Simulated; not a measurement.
# A breaking trace: apex to apex contact, between Rh (111) faces with pyramids, part 5 of 7

Wanted: the geometry, energy and conductance at each step of a pull.

DFT PBE, plane waves, PAW; relaxation of a junction, electrodes held but for their tips (the session's first sound run).

So far, conductance of the junction (G₀): step 3 (transmission, displacement 0 Å) 2.25; step 5 (displacement 0.3 Å) 1.60; step 7 (displacement 0.6 Å) 1.10; step 9 (displacement 0.9 Å) 0.811.

**10. Relaxation of the scattering region, displacement 1.2 Å**

This step: DFT PBE, plane waves, PAW; relaxation of a junction, electrodes held but for their tips.

The electrodes are moved to a displacement of 1.2 Å, starting from the last relaxed geometry, with the added length put in thirds behind each tip atom and into one gap between the tips; the free atoms then relax.

The cell differs from the one that the last finished run ended in (c 22.929 → 23.229 Å).

input.yaml reads:

```yaml
crystal:
  lattice:
    - [8.1246569158, 0.0, 0.0]
    - [4.0623284579, 7.0361592861, 0.0]
    - [0.0, 0.0, 23.2290856394]
  atoms:
    - { symbol: Rh, position: [0.722222222, 0.722222222, 0.0] }
    - { symbol: Rh, position: [0.722222222, 0.055555556, 0.0] }
    - { symbol: Rh, position: [0.722222222, 0.388888889, 0.0] }
    - { symbol: Rh, position: [0.055555556, 0.722222222, 0.0] }
    - { symbol: Rh, position: [0.055555556, 0.055555556, 0.0] }
    - { symbol: Rh, position: [0.055555556, 0.388888889, 0.0] }
    - { symbol: Rh, position: [0.388888889, 0.722222222, 0.0] }
    - { symbol: Rh, position: [0.388888889, 0.055555556, 0.0] }
    - { symbol: Rh, position: [0.388888889, 0.388888889, 0.0] }
    - { symbol: Rh, position: [0.833333333, 0.833333333, 0.095193223] }
    - { symbol: Rh, position: [0.833333333, 0.166666667, 0.095193223] }
    - { symbol: Rh, position: [0.833333333, 0.5, 0.095193223] }
    - { symbol: Rh, position: [0.166666667, 0.833333333, 0.095193223] }
    - { symbol: Rh, position: [0.166666667, 0.166666667, 0.095193223] }
    - { symbol: Rh, position: [0.166666667, 0.5, 0.095193223] }
    - { symbol: Rh, position: [0.5, 0.833333333, 0.095193223] }
    - { symbol: Rh, position: [0.5, 0.166666667, 0.095193223] }
    - { symbol: Rh, position: [0.5, 0.5, 0.095193223] }
    - { symbol: Rh, position: [0.944444444, 0.944444444, 0.190386446] }
    - { symbol: Rh, position: [0.944444444, 0.277777778, 0.190386446] }
    - { symbol: Rh, position: [0.944444444, 0.611111111, 0.190386446] }
    - { symbol: Rh, position: [0.277777778, 0.944444444, 0.190386446] }
    - { symbol: Rh, position: [0.277777778, 0.277777778, 0.190386446] }
    - { symbol: Rh, position: [0.277777778, 0.611111111, 0.190386446] }
    - { symbol: Rh, position: [0.611111111, 0.944444444, 0.190386446] }
    - { symbol: Rh, position: [0.611111111, 0.277777778, 0.190386446] }
    - { symbol: Rh, position: [0.611111111, 0.611111111, 0.190386446] }
    - { symbol: Rh, position: [0.394793499, 0.394793499, 0.2803072] }
    - { symbol: Rh, position: [0.710413002, 0.394793499, 0.2803072] }
    - { symbol: Rh, position: [0.394793499, 0.710413002, 0.2803072] }
    - { symbol: Rh, position: [0.5, 0.5, 0.372751183] }
    - { symbol: Rh, position: [0.5, 0.5, 0.532055594] }
    - { symbol: Rh, position: [0.605206501, 0.605206501, 0.624499577] }
    - { symbol: Rh, position: [0.289586998, 0.605206501, 0.624499577] }
    - { symbol: Rh, position: [0.605206501, 0.289586998, 0.624499577] }
    - { symbol: Rh, position: [0.388888889, 0.388888889, 0.714420331] }
    - { symbol: Rh, position: [0.388888889, 0.722222222, 0.714420331] }
    - { symbol: Rh, position: [0.388888889, 0.055555556, 0.714420331] }
    - { symbol: Rh, position: [0.722222222, 0.388888889, 0.714420331] }
    - { symbol: Rh, position: [0.722222222, 0.722222222, 0.714420331] }
    - { symbol: Rh, position: [0.722222222, 0.055555556, 0.714420331] }
    - { symbol: Rh, position: [0.055555556, 0.388888889, 0.714420331] }
    - { symbol: Rh, position: [0.055555556, 0.722222222, 0.714420331] }
    - { symbol: Rh, position: [0.055555556, 0.055555556, 0.714420331] }
    - { symbol: Rh, position: [0.5, 0.5, 0.809613554] }
    - { symbol: Rh, position: [0.5, 0.833333333, 0.809613554] }
    - { symbol: Rh, position: [0.5, 0.166666667, 0.809613554] }
    - { symbol: Rh, position: [0.833333333, 0.5, 0.809613554] }
    - { symbol: Rh, position: [0.833333333, 0.833333333, 0.809613554] }
    - { symbol: Rh, position: [0.833333333, 0.166666667, 0.809613554] }
    - { symbol: Rh, position: [0.166666667, 0.5, 0.809613554] }
    - { symbol: Rh, position: [0.166666667, 0.833333333, 0.809613554] }
    - { symbol: Rh, position: [0.166666667, 0.166666667, 0.809613554] }
    - { symbol: Rh, position: [0.611111111, 0.611111111, 0.904806777] }
    - { symbol: Rh, position: [0.611111111, 0.944444444, 0.904806777] }
    - { symbol: Rh, position: [0.611111111, 0.277777778, 0.904806777] }
    - { symbol: Rh, position: [0.944444444, 0.611111111, 0.904806777] }
    - { symbol: Rh, position: [0.944444444, 0.944444444, 0.904806777] }
    - { symbol: Rh, position: [0.944444444, 0.277777778, 0.904806777] }
    - { symbol: Rh, position: [0.277777778, 0.611111111, 0.904806777] }
    - { symbol: Rh, position: [0.277777778, 0.944444444, 0.904806777] }
    - { symbol: Rh, position: [0.277777778, 0.277777778, 0.904806777] }
kpoints:
  mp_grid: { grid: [2, 2, 1] }
scf:
  occupations: { method: fermi_dirac, width: 0.1 }
hamiltonian:
  xc: pbe
relax:
  constraints:
    - { sites: [0, 1, 2, 3, 4, 5, 6, 7, 8, 9, 10, 11, 12, 13, 14, 15, 16, 17, 18, 19, 20, 21, 22, 23, 24, 25, 26, 35, 36, 37, 38, 39, 40, 41, 42, 43, 44, 45, 46, 47, 48, 49, 50, 51, 52, 53, 54, 55, 56, 57, 58, 59, 60, 61] }
  f_tol: 0.05
  max_steps: 45
```

On the command line:

```bash
$ dft run input.yaml --threads 16 --pin off --max-ram 61440MiB --backend cuda --events-out ev --progress --plain --runs-dir out --max-vram 78GiB
```

Numbers of over 12 decimals in the logs are rounded to 6 here.

The log of the run:

```text
[...]
Crystal: 62 atoms, lattice volume = 1327.923 Å³
Basis set: ecut = 420 eV, 26027 PW (Γ), exchange–correlation on 120×120×320 points (8 copies of the dense FFT grid, shifted against one another)
Bands: 633, of which v1, the nominal top of the filled ones, is band 527 counted from 1 (526 counted from 0)
Symmetry: 12 space group operations
[...]
k-points: 2 of 4
[...]
- { symbol: Rh, position: [0.722222, 0.388889, 0.0] }
    - { symbol: Rh, position: [0.055556, 0.722222222, 0.0] }
    - { symbol: Rh, position: [0.055556, 0.055556, 0.0] }
    - { symbol: Rh, position: [0.055556, 0.388889, 0.0] }
    - { symbol: Rh, position: [0.388889, 0.722222222, 0.0] }
    - { symbol: Rh, position: [0.388889, 0.055556, 0.0] }
[...]
- { symbol: Rh, position: [0.944444, 0.277777778, 0.904807] }
    - { symbol: Rh, position: [0.277778, 0.611111, 0.904807] }
    - { symbol: Rh, position: [0.277778, 0.944444444, 0.904807] }
    - { symbol: Rh, position: [0.277778, 0.277777778, 0.904807] }
[key lines of the parts left out:]
SCF converged after 5 iterations
```

It took 4.3 s on 1 × NVIDIA GB200 with 16 threads of Arm Neoverse V2, shared host; peak memory 1.5 GiB.

The largest force component on a free atom ends at 0.008 eV/Å, under the limit of 0.05. The apex atoms end 3.95 Å apart.

**11. Transmission, displacement 1.2 Å**

This step: DFT PBE, plane waves, PAW; transmission of a junction between electrodes.

The transmission is computed for this geometry in the same way.

input.yaml reads:

```yaml
crystal:
  lattice:
    - [8.1246569158, 0.0, 0.0]
    - [4.0623284579, 7.0361592861, 0.0]
    - [0.0, 0.0, 23.2290856394]
  atoms:
    - { symbol: Rh, position: [0.722222222, 0.722222222, 0.0] }
    - { symbol: Rh, position: [0.722222222, 0.055555556, 0.0] }
    - { symbol: Rh, position: [0.722222222, 0.388888889, 0.0] }
    - { symbol: Rh, position: [0.055555556, 0.722222222, 0.0] }
    - { symbol: Rh, position: [0.0555555557, 0.0555555557, 0.0] }
    - { symbol: Rh, position: [0.0555555557, 0.3888888887, 0.0] }
    - { symbol: Rh, position: [0.388888889, 0.722222222, 0.0] }
    - { symbol: Rh, position: [0.3888888887, 0.0555555557, 0.0] }
    - { symbol: Rh, position: [0.388888889, 0.388888889, 0.0] }
    - { symbol: Rh, position: [0.8333333333, 0.8333333333, 0.095193223] }
    - { symbol: Rh, position: [0.833333333, 0.166666667, 0.095193223] }
    - { symbol: Rh, position: [0.833333333, 0.5, 0.095193223] }
    - { symbol: Rh, position: [0.166666667, 0.833333333, 0.095193223] }
    - { symbol: Rh, position: [0.1666666667, 0.1666666667, 0.095193223] }
    - { symbol: Rh, position: [0.166666667, 0.5, 0.095193223] }
    - { symbol: Rh, position: [0.5, 0.833333333, 0.095193223] }
    - { symbol: Rh, position: [0.5, 0.166666667, 0.095193223] }
    - { symbol: Rh, position: [0.5, 0.5, 0.095193223] }
    - { symbol: Rh, position: [0.9444444443, 0.9444444443, 0.190386446] }
    - { symbol: Rh, position: [0.944444444, 0.277777778, 0.190386446] }
    - { symbol: Rh, position: [0.9444444443, 0.6111111113, 0.190386446] }
    - { symbol: Rh, position: [0.277777778, 0.944444444, 0.190386446] }
    - { symbol: Rh, position: [0.277777778, 0.277777778, 0.190386446] }
    - { symbol: Rh, position: [0.277777778, 0.611111111, 0.190386446] }
    - { symbol: Rh, position: [0.6111111113, 0.9444444443, 0.190386446] }
    - { symbol: Rh, position: [0.611111111, 0.277777778, 0.190386446] }
    - { symbol: Rh, position: [0.611111111, 0.611111111, 0.190386446] }
    - { symbol: Rh, position: [0.3945812898, 0.3945812898, 0.2799442514] }
    - { symbol: Rh, position: [0.7108374205, 0.3945812898, 0.2799442514] }
    - { symbol: Rh, position: [0.3945812898, 0.7108374205, 0.2799442514] }
    - { symbol: Rh, position: [0.5, 0.5, 0.3673874732] }
    - { symbol: Rh, position: [0.5, 0.5, 0.5374193038] }
    - { symbol: Rh, position: [0.6054187102, 0.6054187102, 0.6248625256] }
    - { symbol: Rh, position: [0.2891625795, 0.6054187102, 0.6248625256] }
    - { symbol: Rh, position: [0.6054187102, 0.2891625795, 0.6248625256] }
    - { symbol: Rh, position: [0.388888889, 0.388888889, 0.714420331] }
    - { symbol: Rh, position: [0.388888889, 0.722222222, 0.714420331] }
    - { symbol: Rh, position: [0.3888888887, 0.0555555557, 0.714420331] }
    - { symbol: Rh, position: [0.722222222, 0.388888889, 0.714420331] }
    - { symbol: Rh, position: [0.722222222, 0.722222222, 0.714420331] }
    - { symbol: Rh, position: [0.722222222, 0.055555556, 0.714420331] }
    - { symbol: Rh, position: [0.0555555557, 0.3888888887, 0.714420331] }
    - { symbol: Rh, position: [0.055555556, 0.722222222, 0.714420331] }
    - { symbol: Rh, position: [0.0555555557, 0.0555555557, 0.714420331] }
    - { symbol: Rh, position: [0.5, 0.5, 0.809613554] }
    - { symbol: Rh, position: [0.5, 0.833333333, 0.809613554] }
    - { symbol: Rh, position: [0.5, 0.166666667, 0.809613554] }
    - { symbol: Rh, position: [0.833333333, 0.5, 0.809613554] }
    - { symbol: Rh, position: [0.8333333333, 0.8333333333, 0.809613554] }
    - { symbol: Rh, position: [0.833333333, 0.166666667, 0.809613554] }
    - { symbol: Rh, position: [0.166666667, 0.5, 0.809613554] }
    - { symbol: Rh, position: [0.166666667, 0.833333333, 0.809613554] }
    - { symbol: Rh, position: [0.1666666667, 0.1666666667, 0.809613554] }
    - { symbol: Rh, position: [0.611111111, 0.611111111, 0.904806777] }
    - { symbol: Rh, position: [0.6111111113, 0.9444444443, 0.904806777] }
    - { symbol: Rh, position: [0.611111111, 0.277777778, 0.904806777] }
    - { symbol: Rh, position: [0.9444444443, 0.6111111113, 0.904806777] }
    - { symbol: Rh, position: [0.9444444443, 0.9444444443, 0.904806777] }
    - { symbol: Rh, position: [0.944444444, 0.277777778, 0.904806777] }
    - { symbol: Rh, position: [0.277777778, 0.611111111, 0.904806777] }
    - { symbol: Rh, position: [0.277777778, 0.944444444, 0.904806777] }
    - { symbol: Rh, position: [0.277777778, 0.277777778, 0.904806777] }
kpoints:
  mp_grid: { grid: [4, 4, 1] }
scf:
  occupations: { method: fermi_dirac, width: 0.1 }
hamiltonian:
  xc: pbe
output:
  transmission:
    leads: [[53, 0]]
    e_range: [-0.42, 0.42]
    de: 0.035
    kmesh: [4, 4]
  write_potential: true
  write_density: true
  volumetric_format: npy
```

The log of the run:

```text
[...]
Crystal: 62 atoms, lattice volume = 1327.923 Å³
Basis set: ecut = 420 eV, 26027 PW (Γ)
Bands: 633, of which v1, the nominal top of the filled ones, is band 527 counted from 1 (526 counted from 0)
Symmetry: 12 space group operations
[...]
k-points: 4 of 16
[...]
transmission: 172 of 172 steps passed
[...]
SCF converged after 10 iterations
[...]
--- Transmission ---
  basis      : 499 plane waves across, 43 finite elements along
  points     : 4, standing for a mesh of 4 x 4
  on the GPU : 4 of these points
[...]
filled         : 21.7 meV under the level at which it is neutral
    channels       : 1.462500e1 a spin
[...]
junction   : crystal 0 to crystal 0, -0.41 to 20.61 Å
    transmission   : 5.928270e-1 a spin
[...]
resistance     : 1.2890e-2 Ω µm² beyond half of each lead's own
```

Run time: 1.9 min. Hardware: 1 × NVIDIA GB200 with 16 threads; peak memory 6.3 GiB; 15 min of CPU time.

The conductance is 0.551 G₀. The conductance is 0.68 times that of the last run that gave one. The lead's Hamiltonian steps by 28.8 meV, which the program calls too much for a lead. The largest term of the program's error estimate is 134 %, from the steps of its leads' Hamiltonians or their offsets.

**12. Relaxing the junction, displacement 1.5 Å**

This step: DFT PBE, plane waves, PAW; relaxation of a junction, electrodes held but for their tips.

The electrodes are moved to a displacement of 1.5 Å, starting from the last relaxed geometry, with the added length put in thirds behind each tip atom and into one gap between the tips; the free atoms then relax.

The cell differs from the one that the last finished run ended in (c 23.229 → 23.529 Å).

input.yaml reads:

```yaml
crystal:
  lattice:
    - [8.1246569158, 0.0, 0.0]
    - [4.0623284579, 7.0361592861, 0.0]
    - [0.0, 0.0, 23.5290856394]
  atoms:
    - { symbol: Rh, position: [0.722222222, 0.722222222, 0.0] }
    - { symbol: Rh, position: [0.722222222, 0.055555556, 0.0] }
    - { symbol: Rh, position: [0.722222222, 0.388888889, 0.0] }
    - { symbol: Rh, position: [0.055555556, 0.722222222, 0.0] }
    - { symbol: Rh, position: [0.055555556, 0.055555556, 0.0] }
    - { symbol: Rh, position: [0.055555556, 0.388888889, 0.0] }
    - { symbol: Rh, position: [0.388888889, 0.722222222, 0.0] }
    - { symbol: Rh, position: [0.388888889, 0.055555556, 0.0] }
    - { symbol: Rh, position: [0.388888889, 0.388888889, 0.0] }
    - { symbol: Rh, position: [0.833333333, 0.833333333, 0.093979493] }
    - { symbol: Rh, position: [0.833333333, 0.166666667, 0.093979493] }
    - { symbol: Rh, position: [0.833333333, 0.5, 0.093979493] }
    - { symbol: Rh, position: [0.166666667, 0.833333333, 0.093979493] }
    - { symbol: Rh, position: [0.166666667, 0.166666667, 0.093979493] }
    - { symbol: Rh, position: [0.166666667, 0.5, 0.093979493] }
    - { symbol: Rh, position: [0.5, 0.833333333, 0.093979493] }
    - { symbol: Rh, position: [0.5, 0.166666667, 0.093979493] }
    - { symbol: Rh, position: [0.5, 0.5, 0.093979493] }
    - { symbol: Rh, position: [0.944444444, 0.944444444, 0.187958985] }
    - { symbol: Rh, position: [0.944444444, 0.277777778, 0.187958985] }
    - { symbol: Rh, position: [0.944444444, 0.611111111, 0.187958985] }
    - { symbol: Rh, position: [0.277777778, 0.944444444, 0.187958985] }
    - { symbol: Rh, position: [0.277777778, 0.277777778, 0.187958985] }
    - { symbol: Rh, position: [0.277777778, 0.611111111, 0.187958985] }
    - { symbol: Rh, position: [0.611111111, 0.944444444, 0.187958985] }
    - { symbol: Rh, position: [0.611111111, 0.277777778, 0.187958985] }
    - { symbol: Rh, position: [0.611111111, 0.611111111, 0.187958985] }
    - { symbol: Rh, position: [0.39458129, 0.39458129, 0.276374913] }
    - { symbol: Rh, position: [0.71083742, 0.39458129, 0.276374913] }
    - { symbol: Rh, position: [0.39458129, 0.71083742, 0.276374913] }
    - { symbol: Rh, position: [0.5, 0.5, 0.366953277] }
    - { symbol: Rh, position: [0.5, 0.5, 0.53906723] }
    - { symbol: Rh, position: [0.60541871, 0.60541871, 0.629645595] }
    - { symbol: Rh, position: [0.28916258, 0.60541871, 0.629645595] }
    - { symbol: Rh, position: [0.60541871, 0.28916258, 0.629645595] }
    - { symbol: Rh, position: [0.388888889, 0.388888889, 0.718061522] }
    - { symbol: Rh, position: [0.388888889, 0.722222222, 0.718061522] }
    - { symbol: Rh, position: [0.388888889, 0.055555556, 0.718061522] }
    - { symbol: Rh, position: [0.722222222, 0.388888889, 0.718061522] }
    - { symbol: Rh, position: [0.722222222, 0.722222222, 0.718061522] }
    - { symbol: Rh, position: [0.722222222, 0.055555556, 0.718061522] }
    - { symbol: Rh, position: [0.055555556, 0.388888889, 0.718061522] }
    - { symbol: Rh, position: [0.055555556, 0.722222222, 0.718061522] }
    - { symbol: Rh, position: [0.055555556, 0.055555556, 0.718061522] }
    - { symbol: Rh, position: [0.5, 0.5, 0.812041015] }
    - { symbol: Rh, position: [0.5, 0.833333333, 0.812041015] }
    - { symbol: Rh, position: [0.5, 0.166666667, 0.812041015] }
    - { symbol: Rh, position: [0.833333333, 0.5, 0.812041015] }
    - { symbol: Rh, position: [0.833333333, 0.833333333, 0.812041015] }
    - { symbol: Rh, position: [0.833333333, 0.166666667, 0.812041015] }
    - { symbol: Rh, position: [0.166666667, 0.5, 0.812041015] }
    - { symbol: Rh, position: [0.166666667, 0.833333333, 0.812041015] }
    - { symbol: Rh, position: [0.166666667, 0.166666667, 0.812041015] }
    - { symbol: Rh, position: [0.611111111, 0.611111111, 0.906020507] }
    - { symbol: Rh, position: [0.611111111, 0.944444444, 0.906020507] }
    - { symbol: Rh, position: [0.611111111, 0.277777778, 0.906020507] }
    - { symbol: Rh, position: [0.944444444, 0.611111111, 0.906020507] }
    - { symbol: Rh, position: [0.944444444, 0.944444444, 0.906020507] }
    - { symbol: Rh, position: [0.944444444, 0.277777778, 0.906020507] }
    - { symbol: Rh, position: [0.277777778, 0.611111111, 0.906020507] }
    - { symbol: Rh, position: [0.277777778, 0.944444444, 0.906020507] }
    - { symbol: Rh, position: [0.277777778, 0.277777778, 0.906020507] }
kpoints:
  mp_grid: { grid: [2, 2, 1] }
scf:
  occupations: { method: fermi_dirac, width: 0.1 }
hamiltonian:
  xc: pbe
relax:
  constraints:
    - { sites: [0, 1, 2, 3, 4, 5, 6, 7, 8, 9, 10, 11, 12, 13, 14, 15, 16, 17, 18, 19, 20, 21, 22, 23, 24, 25, 26, 35, 36, 37, 38, 39, 40, 41, 42, 43, 44, 45, 46, 47, 48, 49, 50, 51, 52, 53, 54, 55, 56, 57, 58, 59, 60, 61] }
  f_tol: 0.05
  max_steps: 45
```

The log of the run:

```text
[...]
Crystal: 62 atoms, lattice volume = 1345.073 Å³
Basis set: ecut = 420 eV, 26365 PW (Γ), exchange–correlation on 120×120×320 points (8 copies of the dense FFT grid, shifted against one another)
Bands: 633, of which v1, the nominal top of the filled ones, is band 527 counted from 1 (526 counted from 0)
Symmetry: 12 space group operations
[...]
k-points: 2 of 4
[...]
- { symbol: Rh, position: [0.055556, 0.388889, 1.9354836819273477e-10] }
    - { symbol: Rh, position: [0.388889, 0.722222222, 1.9354836819273477e-10] }
    - { symbol: Rh, position: [0.388889, 0.055556, 1.9354836819273477e-10] }
    - { symbol: Rh, position: [0.388889, 0.388889, 1.9354836819273477e-10] }
    - { symbol: Rh, position: [0.833333, 0.833333, 0.093979] }
[...]
- { symbol: Rh, position: [0.944444, 0.277777778, 0.906021] }
    - { symbol: Rh, position: [0.277778, 0.611111, 0.906021] }
    - { symbol: Rh, position: [0.277778, 0.944444444, 0.906021] }
    - { symbol: Rh, position: [0.277778, 0.277777778, 0.906021] }
[key lines of the parts left out:]
SCF converged after 5 iterations
```

Elapsed: 3.3 s, on 1 × NVIDIA GB200 with 16 threads; peak memory 1.5 GiB.

The largest force component on a free atom ends at 0.025 eV/Å, under the limit of 0.05. The apex atoms end 4.28 Å apart.

[end of part 5 of 7]

[Logs are printed without paths, hosts, clocks, repeated set-up lines and the standing remarks that a program may print on its own settings, such as how far it seeks lower states.]

[Hosts, paths, dates, database ids (printed as entryN), source tags and the programs' standing remarks are cut or masked in the printed files.]
